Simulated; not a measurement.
# 2H-WTe2 monolayer in a perpendicular field, part 2 of 2

Aim: how the 2H-WTe2 monolayer screens a field along its normal, and what the field does to its bands. A positive field points along +c.

Plane-wave DFT, PBE-D3(BJ), built-in PAW (set soft_1); PAW set soft_1.

So far. Step 2 (Relaxing the slab): The lattice constant a goes from 3.550 to 3.510 Å.

## Step 3: Single point, field 0

A sawtooth potential applies the field, turning back in the middle of the vacuum. With the dipole correction the typed value is the field outside the slab. The induced dipole is small, so the SCF threshold is tight.

The cell differs from the one that the last finished run ended in (c 38.984 → 21.648 Å).

Contents of input.yaml:

```yaml
crystal:
  lattice:
    - [3.5099421023, 0.0, 0.0]
    - [-1.7549710511, 3.0396990264, 0.0]
    - [0.0, 0.0, 21.6481702473]
  atoms:
    - { symbol: Te, position: [0.3333333333, 0.6666666667, 0.4157395243] }
    - { symbol: W, position: [0.0, 0.0, 0.5] }
    - { symbol: Te, position: [0.3333333333, 0.6666666667, 0.5842604757] }
kpoints:
  mp_grid: { grid: [18, 18, 1] }
  band_path:
    path: [[0, 0, 0], [0.5, 0, 0], [0.33333333, 0.33333333, 0], [0, 0, 0]]
    npoints: 16
hamiltonian:
  xc: pbe
  dispersion: d3bj
  pseudopotentials: { kind: paw, paw: { folder: soft_1 } }
scf:
  occupations: { method: fermi_dirac, width: 0.02585 }
  convergence: { dr2_threshold: 1.0e-10 }
efield:
  axis: 3
  dipole_correction: true
  ramp_position: 0.97
  ramp_width: 0.06
  amplitude: 0
output:
  dos: { projected: true, e_range: [-6, 5] }
  write_potential: true
  write_density: true
  volumetric_format: npy
  elf: true
```

The run is started by

```bash
> dft run input.yaml --threads 2 --pin off --max-ram 3072MiB --backend cpu --events-out ev --progress --plain --runs-dir out
```

Numbers of over 12 decimals in the logs are rounded to 6 here.

The log of the run:

```text
[...]
Crystal: 3 atoms, lattice volume = 230.968 Å³
Basis set: ecut = 420 eV, 4495 PW (Γ)
Bands: 28, of which v1, the nominal top of the filled ones, is band 23 counted from 1 (22 counted from 0)
Symmetry: 6 space group operations
k-points: 37 of 324 (time reversal used)
[...]
SCF iter   1: F=—  HF=-24347.790051 eV  |F-HF|=—  |Δ(HF+E_count)|=         —  Δρ=1.69e-2  dr2=2.46e0  ethr=3.10e-3  p=0.000 e·Å  D=7.04e-14 V/Å  ΔV_dip=-0.00 eV  dr2_dipole=8.11e-9  V_vac-E_F(+/−)=5.68/5.68 eV  ⟨swp⟩=11.9  Hψ=6077  notcnv=0
efield: sawtooth ramp at fractional position 0.9700 (set: `efield.ramp_position`, or a place that a band, a saddle search or an elastic batch's reference lends), width 0.0600; the density the first Hamiltonian is built on has a dipole p = 0.000 e·Å; the dipole correction subtracts the counter field D = 7.04e-14 V/Å, which shifts the + side's vacuum level by -0.00 eV against the − side's; the planar-averaged density in the ramp window peaks in size at 1.0e-6 e/Å³
[...]
SCF iter   2: F=—  HF=-24347.529698 eV  |F-HF|=—  |Δ(HF+E_count)|=   2.60e-1  Δρ=1.46e-2  dr2=1.04e0  ethr=3.10e-3  p=0.000 e·Å  D=2.07e-5 V/Å  ΔV_dip=-0.00 eV  dr2_dipole=4.93e-8  V_vac-E_F(+/−)=3.96/3.96 eV  ⟨swp⟩=3.0  Hψ=1781  notcnv=0  defer=35
[...]
SCF iter  12: F=-24347.374475 eV  HF=-24347.374475 eV  |F-HF|=8.73e-11  |Δ(HF+E_count)|=  2.18e-11  Δρ=8.47e-8  dr2=7.58e-11  ethr=1.00e-12  p=0.000 e·Å  D=4.69e-8 V/Å  ΔV_dip=-0.00 eV  dr2_dipole=9.86e-14  V_vac-E_F(+/−)=4.05/4.05 eV  ⟨swp⟩=12.2  Hψ=3423  notcnv=0
SCF 1 converged in 12 iterations: F = -24347.374475 eV  dr2 = 7.58e-11
[...]
NSCF: frozen V_eff on 49 k-points
efield: sawtooth ramp at fractional position 0.9700 (kept from the solve that this one continues, or follows in the run), width 0.0600; the density the first Hamiltonian is built on has a dipole p = 0.000 e·Å; the dipole correction subtracts the counter field D = 4.69e-8 V/Å, which shifts the + side's vacuum level by -0.00 eV against the − side's; the planar-averaged density in the ramp window peaks in size at 1.2e-6 e/Å³
WARN: The output density's exchange-correlation potential varies sharply where the density is thin. Do not read a vacuum level from v_tot or v_xc, or from such a field of the output density. On a cell that repeats whose density bears no net charge and no dipole along the vacuum's axis use v_es (v_loc + v_h of the components); under efield.dipole_correction with no amplitude use v_es + v_field, which holds any externa [...]
SCF converged after 12 iterations
Free energy (F): -24347.374475 eV
[...]
Internal energy: -24347.374475 eV  (E = F + TS)
E sigma→0 (E₀):  -24347.374475 eV
Fermi energy:    1.618486 eV
Dipole field:    D = -0.000000 V/Å  (p = -0.000000 e·Å, saw-weighted, corrected)
Work function:   Φ+ = 4.0451 eV   Φ− = 4.0451 eV
Levels:          The Fermi level and band energies are counted from a zero that moves with the ramp; work functions are not
[...]
--- Band table (eV; the first three rows and the last of 37) ---
  k-point 0: bands = [... 19 lower, -0.7370, 0.1834, 0.1834, 0.3866, 4.2057, 4.2057, 4.4707, 4.4707, ... 1 higher]
  k-point 1: bands = [... 19 lower, -0.6982, 0.1143, 0.1812, 0.3879, 4.0177, 4.1341, 4.2597, 4.3731, ... 1 higher]
  k-point 2: bands = [... 19 lower, -0.5849, -0.0720, 0.1286, 0.3773, 3.5485, 3.6480, 4.1197, 4.3985, ... 1 higher]
  k-point 36: bands = [... 19 lower, -2.2695, -2.1859, -0.9422, 1.0217, 2.2195, 3.0287, 3.9452, 5.2029, ... 1 higher]
```

It took 12 s on 2 threads of AMD EPYC 9R14 (Zen 4), shared host; peak memory 0.63 GiB.

Reading the cycles: dr2 is the Hartree energy of the density residual (eV), the measure of convergence; HF is the Harris–Foulkes estimate of the energy, which meets the free energy F at convergence.

Numbers from this step:

```yaml
gap_on_the_k_mesh: 1.198 eV
dipole_along_the_normal: -4.42e-7 e·Å
gap_along_the_path: 1.198 eV
smallest_direct_gap_along_the_path: 1.198 eV
ionisation_energy_upper_face: 4.642 eV
electron_affinity_upper_face: 3.444 eV
gap_the_smaller_of_path_and_mesh: 1.198 eV
```

Running mean over a fixed 2.7 Å (it still follows the layers) of the planar mean; the ramp of the sawtooth is left out. Table of electron's electrostatic potential energy less the Fermi level by z:

```
z (Å)  electron's electrostatic potential energy less the Fermi level (eV)
  3.0                                                                 4.05
  3.5                                                                 4.05
  4.0                                                                 4.04
  4.5                                                                 4.04
  5.0                                                                 4.04
  5.5                                                                 4.02
  6.0                                                                 3.95
  6.5                                                                 3.67
  7.0                                                                 2.53
  7.5                                                                0.450
  8.0                                                                -1.64
  8.5                                                                -3.71
  9.0                                                                -5.60
  9.5                                                                -7.81
 10.0                                                                -8.70
 10.5                                                                -8.55
 11.0                                                                -8.53
 11.5                                                                -8.70
 12.0                                                                -8.26
 12.5                                                                -6.27
 13.0                                                                -4.22
 13.5                                                                -2.30
 14.0                                                               -0.151
 14.5                                                                 1.94
 15.0                                                                 3.48
 15.5                                                                 3.90
 16.0                                                                 4.01
 16.5                                                                 4.04
 17.0                                                                 4.04
 17.5                                                                 4.04
 18.0                                                                 4.04
 18.5                                                                 4.05
```

The density of states has structure finer than the step of the table below, so its rows give means over 0.25 eV, whole bins alone (the curve runs from -6 to 2.6 eV). Peaks (eV: height): -4.240: 6.15, -4.180: 8.04, -2.440: 8.76, -1.950: 7.57, -1.230: 7.12, 1.250: 6.54, 1.440: 9.80.

Density of states against energy, zero at the Fermi level of the run, which the smearing sets inside the gap; means over each step:

```
energy (eV)  density of states (states/eV a cell)
      -5.75                                  1.82
      -5.50                                  2.14
      -5.25                                  3.06
      -5.00                                 0.966
      -4.75                                  1.21
      -4.50                                  2.40
      -4.25                                  4.46
      -4.00                                 0.820
      -3.75                                  2.57
      -3.50                                  2.48
      -3.25                                  2.50
      -3.00                                  2.62
      -2.75                                  1.72
      -2.50                                  4.12
      -2.25                                  3.64
      -2.00                                  3.89
      -1.75                                  2.49
      -1.50                                  2.14
      -1.25                                  3.40
      -1.00                                  3.25
      -0.75                                 0.749
      -0.50                                0.0152
      -0.25                                     0
       0.00                                     0
       0.25                                     0
       0.50                               0.00706
       0.75                                  1.78
       1.00                                  3.59
       1.25                                  2.65
       1.50                                  5.52
       1.75                                  4.27
       2.00                                  2.54
       2.25                                  1.63
```

Projected DOS per atom over height of the atomic layer and energy from the Fermi level. Layers: Te W Te from below.

Ten even steps from '_' (0.00 states/eV) to '@' (2.78 states/eV), each cell a mean:
```
..::..
::==::
::@@::
..@@..
..**..
______
______
______
__..__
::**::
..==..
--++--
==++==
::--::
::==::
::--::
::..::
------
::..::
......
------
::..::
```
Columns: height of the atomic layer (Å) from 9 to 12.6; rows upwards: energy from the Fermi level (eV) from -5.96 to 2.59.

The electronic bands at the labelled points (eV, zero at the Fermi level of the run, which the smearing sets inside the gap):

```
  point  band 20  band 21  band 22  band 23  band 24  band 25  band 26  band 27
      Γ    -2.36    -1.44    -1.44    -1.23     2.59     2.59     2.85     2.85
halfway    -2.36    -2.07    -1.68    -1.55     0.97     1.70     1.85     3.18
      M    -3.03    -2.50    -1.61    -1.03     1.25     1.52     2.37     2.85
halfway    -3.53    -3.07    -2.48    -0.90     1.09     1.79     2.01     2.98
      K    -3.89    -3.80    -2.56    -0.60     0.60     1.41     2.33     3.58
halfway    -3.29    -2.31    -1.69    -1.21     0.72     1.43     1.60     3.15
      Γ    -2.36    -1.44    -1.44    -1.23     2.59     2.59     2.85     2.85
```

Valence density in the ca plane at fractional y = 0.667, with atoms of Te within 0.2 Å of it. It is the smooth field of the valence electrons, not physical close to the nuclei.

Ten steps, logarithmic in the rise over the least value, from '0' (0 e/Å³) to '9' (15 e/Å³), each cell a mean:
```
00000000000000000011122233222111000000000000
00000000000000000011112233221111000000000000
00000000000000000112222222222221100000000000
00000000000000001234432222223443210000000000
00000000000000001357753211235775310000000000
00000000000000012479974211247997421000000000
00000000000000012369973211237996320000000000
00000000000000001246643222234664210000000000
00000000000000000123322222222332100000000000
```
Columns run along c (16.0 Å, from fractional 0.09 to 0.83 of the cell), rows up along a (3.5 Å). Atoms in or near the plane, at fractional coordinates: Te at (0.42, 0.33), Te at (0.58, 0.33).

Electrostatic potential energy in the ca plane at fractional y = 0.667, with atoms of Te within 0.2 Å of it. With pseudopotentials it is smooth inside the atoms' cores, unlike the true potential.

Ten even steps from '0' (-30 eV) to '9' (6 eV), each cell a mean:
```
99999999999999999998888755788889999999999999
99999999999999999999988655688999999999999999
99999999999999999987788766788778999999999999
99999999999999999741147888874114799999999999
99999999999999998403304888840330589999999999
99999999999999998229932799723992289999999999
99999999999999998318812799721881389999999999
99999999999999998610016888861001689999999999
99999999999999999875578877887557899999999999
```
Columns run along c (16.0 Å, from fractional 0.09 to 0.83 of the cell; values clipped at the 3rd and 97th percentile), rows up along a (3.5 Å). Atoms in or near the plane, at fractional coordinates: Te at (0.42, 0.33), Te at (0.58, 0.33).

ELF in the ca plane at fractional y = 0.667, with atoms of Te within 0.2 Å of it. It is the smooth field of the valence electrons, not physical close to the nuclei.

Ten even steps from '0' (0.00) to '9' (0.84), each cell a mean:
```
00000000000000001234443222234443210000000000
00000000000000000112332122123321100000000000
00000000000000124566664222246666542100000000
00000000000002478865566422566556887420000000
00000000000024799741135533553114799741000000
00000000000025899620014422441002799852000000
00000000000025899730024522542003799852000000
00000000000013689863346533564336898631000000
00000000000001257776666322366667774210000000
```
Columns run along c (16.0 Å, from fractional 0.09 to 0.83 of the cell), rows up along a (3.5 Å). Atoms in or near the plane, at fractional coordinates: Te at (0.42, 0.33), Te at (0.58, 0.33).

The gap is 1.20 eV, with the valence edge 4.64 eV and the conduction edge 3.44 eV under the upper vacuum level. Spin-orbit coupling, left out in this run, matters for the bands of elements this heavy.

## Step 4: Atoms held, field 0.1 V/Å

input.yaml, as its differences from that of step 3:

```diff
@@ -24,7 +24,6 @@
   dipole_correction: true
-  ramp_position: 0.97
-  ramp_width: 0.06
-  amplitude: 0
+  ramp_position: 0.9307
+  ramp_width: 0.1386
+  amplitude: 0.1
 output:
-  dos: { projected: true, e_range: [-6, 5] }
   write_potential: true
@@ -32,2 +31 @@
   volumetric_format: npy
-  elf: true
```

The log of the run:

```text
[...]
Crystal: 3 atoms, lattice volume = 230.968 Å³
Basis set: ecut = 420 eV, 4495 PW (Γ)
Bands: 28, of which v1, the nominal top of the filled ones, is band 23 counted from 1 (22 counted from 0)
Symmetry: 6 space group operations
k-points: 37 of 324 (time reversal used)
[...]
k-point 0: bands = [... 19 lower, -0.7376, 0.1828, 0.1828, 0.3861, 4.2049, 4.2049, 4.4703, 4.4703, ... 1 higher]
  k-point 1: bands = [... 19 lower, -0.6988, 0.1137, 0.1805, 0.3874, 4.0161, 4.1324, 4.2587, 4.3729, ... 1 higher]
  k-point 2: bands = [... 19 lower, -0.5855, -0.0726, 0.1277, 0.3770, 3.5459, 3.6485, 4.1190, 4.3980, ... 1 higher]
  k-point 36: bands = [... 19 lower, -2.2700, -2.1866, -0.9427, 1.0211, 2.2189, 3.0281, 3.9445, 5.2020, ... 1 higher]
[key lines of the parts left out:]
SCF converged after 14 iterations
Free energy (F): -24347.376341 eV
Fermi energy:    1.617871 eV
Dipole field:    D = 0.029249 V/Å  (p = 0.037334 e·Å, saw-weighted, corrected)
```

It took 11 s on 2 threads; peak memory 0.6 GiB.

The dipole is 0.0373 e·Å, and the gap 1.198 eV.

## Step 5: Atoms held, field -0.1 V/Å

input.yaml, as its differences from that of step 4:

```diff
@@ -26,3 +26,3 @@
   ramp_width: 0.1386
-  amplitude: 0.1
+  amplitude: -0.1
 output:
```

The log of the run:

```text
[...]
Crystal: 3 atoms, lattice volume = 230.968 Å³
Basis set: ecut = 420 eV, 4495 PW (Γ)
Bands: 28, of which v1, the nominal top of the filled ones, is band 23 counted from 1 (22 counted from 0)
Symmetry: 6 space group operations
k-points: 37 of 324 (time reversal used)
[...]
k-point 0: bands = [... 19 lower, -0.7376, 0.1828, 0.1828, 0.3861, 4.2049, 4.2049, 4.4703, 4.4703, ... 1 higher]
  k-point 1: bands = [... 19 lower, -0.6988, 0.1137, 0.1805, 0.3875, 4.0161, 4.1324, 4.2587, 4.3729, ... 1 higher]
  k-point 2: bands = [... 19 lower, -0.5855, -0.0726, 0.1277, 0.3770, 3.5459, 3.6485, 4.1190, 4.3980, ... 1 higher]
  k-point 36: bands = [... 19 lower, -2.2700, -2.1866, -0.9427, 1.0211, 2.2189, 3.0281, 3.9445, 5.2020, ... 1 higher]
[key lines of the parts left out:]
SCF converged after 13 iterations
Free energy (F): -24347.376341 eV
Fermi energy:    1.617874 eV
Dipole field:    D = -0.029250 V/Å  (p = -0.037335 e·Å, saw-weighted, corrected)
```

The job ended after 11 s (2 threads; peak memory 0.6 GiB).

The dipole is -0.0373 e·Å, and the gap 1.198 eV.

## Step 6: Response, atoms held

This step: plane-wave DFT, PBE-D3(BJ), built-in PAW (set soft_1); response to a field along the normal, atoms held; PAW set soft_1.

The dipoles give the slope, and the difference of two potentials shows where the field is screened.

This step gave:

* equivalent conductor thickness p/(ε₀AE): 6.332 Å
* distance between the outer atoms: 3.648 Å

Table of dipole of the cell by applied field:

```
applied field (V/Å)  dipole of the cell (e·Å)
            -0.1000                   -0.0373
             0.0000                   -4.4e-7
             0.1000                    0.0373
```

Local field over the applied field, running mean. From the potentials at -0.1 and 0.1 V/Å; running mean over 2.5 Å. Table of local field over applied field by z:

z (Å), local field over applied field and a bar:
```
      4.5      0.996 ##############################
      5.0      0.990 ##############################
      5.5      0.974 #############################
      6.0      0.934 ############################
      6.5      0.851 #########################
      7.0      0.712 #####################
      7.5      0.545 ################
      8.0      0.372 ###########
      8.5      0.213 ######
      9.0      0.101 ##
      9.5      0.053 #
     10.0      0.039 
     10.5      0.034 
     11.0      0.033 
     11.5      0.037 
     12.0      0.047 
     12.5      0.081 #
     13.0      0.174 ####
     13.5      0.322 #########
     14.0      0.493 ##############
     14.5      0.664 ####################
     15.0      0.815 ########################
     15.5      0.915 ###########################
     16.0      0.965 #############################
     16.5      0.987 ##############################
     17.0      0.995 ##############################
     17.5      0.998 ##############################
```

Electrons, planar mean, per unit field. Table of induced electron density by z:

```
z (Å)  induced electron density (e/Å³ per V/Å)
  4.5                                   1.6e-5
  5.0                                   4.6e-5
  5.5                                   1.3e-4
  6.0                                   3.3e-4
  6.5                                   8.0e-4
  7.0                                  0.00180
  7.5                                  0.00315
  8.0                                  0.00291
  8.5                                   8.0e-4
  9.0                                   8.3e-4
  9.5                                   2.5e-4
 10.0                                  -4.8e-4
 10.5                                  -3.1e-4
 11.0                                   1.9e-4
 11.5                                   5.5e-4
 12.0                                  -1.5e-4
 12.5                                  -5.9e-4
 13.0                                  -7.7e-4
 13.5                                 -0.00223
 14.0                                 -0.00339
 14.5                                 -0.00220
 15.0                                 -0.00103
 15.5                                  -4.3e-4
 16.0                                  -1.7e-4
 16.5                                  -6.3e-5
 17.0                                  -2.2e-5
 17.5                                  -7.6e-6
```

The smaller of the gaps on the path and on the k-mesh, counted as 0 under 0.03 eV. The gap stays at 1.20 eV for applied field from -0.1 to 0.1 V/Å.

By hand: between -0.1 and 0.1 V/Å the dipole changes by 0.07467 e·Å, a slope of 0.3733 e·Å²/V. A perfect conductor of thickness t has p = ε₀AEt, so t = 180.95 × 0.3733 / 10.669 = 6.33 Å (e/ε₀ = 180.95 V·Å, A in Å²).

The induced dipole is that of a conductor 6.33 Å thick.

## Step 7: Results

```json
{
 "gap without field": "1.20 eV",
 "ionisation energy, upper face": "4.64 eV",
 "electron affinity, upper face": "3.44 eV",
 "equivalent conductor thickness, atoms held": "6.33 Å"
}
```

**Reading.** The induced dipole equals that of a perfect conductor 6.33 Å thick, while the outer atoms lie 3.65 Å apart; an out-of-plane ε follows only once a thickness t is chosen, by 1 − 1/ε = 6.33 Å / t. The gap stays within 0.01 eV of 1.20 eV over the fields run, up to 0.1 V/Å in size. Semilocal functionals give gaps that are too small, and excitons are not included. Spin-orbit coupling is left out, which matters for the bands of elements this heavy.

[Logs are printed without paths, hosts, clocks, repeated set-up lines and the standing remarks that a program may print on its own settings, such as how far it seeks lower states.]

[Hosts, paths, dates, database ids (printed as entryN), source tags and the programs' standing remarks are cut or masked in the printed files.]

[Maps of the electrostatic potential energy from the program leave out the sawtooth potential of an applied field or a dipole correction, so their vacuum need not be flat; planar profiles and work functions include it.]

[The density of states shown here was stored with 400 of the rows of the run's finer table, so its peaks can read low, often by over a quarter, or be missed, and its means over a window can be off by a tenth or more.]
